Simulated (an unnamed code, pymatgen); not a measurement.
## Indexing a powder pattern

Radiation: neutrons of λ = 1.622 Å. One phase. Its formula is ZnCr3C.

Simulated with pymatgen: kinematic powder neutron diffraction, constant wavelength, bound coherent scattering lengths of natural elements, Lorentz factor 1/(sin² θ cos θ), nuclear scattering alone; isotropic B of 0.36 Å² (Zn), 0.54 Å² (Cr) and 0.7 Å² (C). Listed are lines of intensity 0.1 or more between 10° and 120°.

2θ in degrees (relative intensity): 24.617 (14), 35.092 (52), 43.336 (31), 50.472 (95), 56.937 (11), 62.956 (36), 74.163 (100), 79.512 (7.7), 84.771 (23), 89.986 (31), 95.200 (49), 100.459 (4.4), 105.808 (38), 117.012 (33)

Q: What are the crystal system, the lattice parameters and the possible space groups?

Take 1/d² = (2 sin θ/λ)² for each line. The values are whole multiples N of one number, 0.069092 Å⁻², so the metric is cubic with N = h² + k² + l².

```
 2θ (°)  1/d² (Å⁻²)   N       hkl  a = d√N (Å)
 24.617     0.06909   1       100       3.8044
 35.092     0.13818   2       110       3.8044
 43.336     0.20728   3       111       3.8044
 50.472     0.27637   4       200       3.8044
 56.937     0.34546   5       210       3.8044
 62.956     0.41456   6       211       3.8044
 74.163     0.55274   8       220       3.8044
 79.512     0.62182   9  221, 300       3.8044
 84.771     0.69092  10       310       3.8044
 89.986     0.76002  11       311       3.8044
 95.200     0.82910  12       222       3.8044
100.459     0.89820  13       320       3.8044
105.808     0.96729  14       321       3.8044
117.012     1.10547  16       400       3.8044
```

Cell: a = 3.8044 Å; volume 55.1 Å³.

In the true structure no condition holds for general hkl: the lattice is primitive. The space group sets no further condition on zones or rows. Absences alone leave P23, Pm-3, P432, P-43m and Pm-3m; intensities must choose among them.

In the model, 1 formula unit of ZnCr3C fills the cell, 11.0 Å³ a site, density 7.04 g/cm³.

The structure behind the pattern is ZnCr₃C in Pm-3m (no. 221):

```
site  atom    x    y    z
  1a    Zn    0    0    0
  3c    Cr  1/2    0  1/2
  1b     C  1/2  1/2  1/2
```

A made-up structure: cell and coordinates come from a PBEsol relaxation of a made-up starting structure.

Measured cost of the runs behind these results (ZnCr3C), all on 4 threads of Intel Xeon Platinum 8559C (Emerald Rapids), shared host:

| program | run | level | atoms | k-mesh | cutoff | wall time |
| --- | --- | --- | --- | --- | --- | --- |
| pymatgen | neutron powder pattern | – | – | – | – | 1.1 s |
| unnamed code | cell relaxation | PBEsol, spin-polarised | 5 | 7×7×7 | 420 eV | 9.2 s |

[Logs are printed without paths, hosts, clocks, repeated set-up lines and the standing remarks that a program may print on its own settings, such as how far it seeks lower states.]

[A formula made up here can match a known compound.]
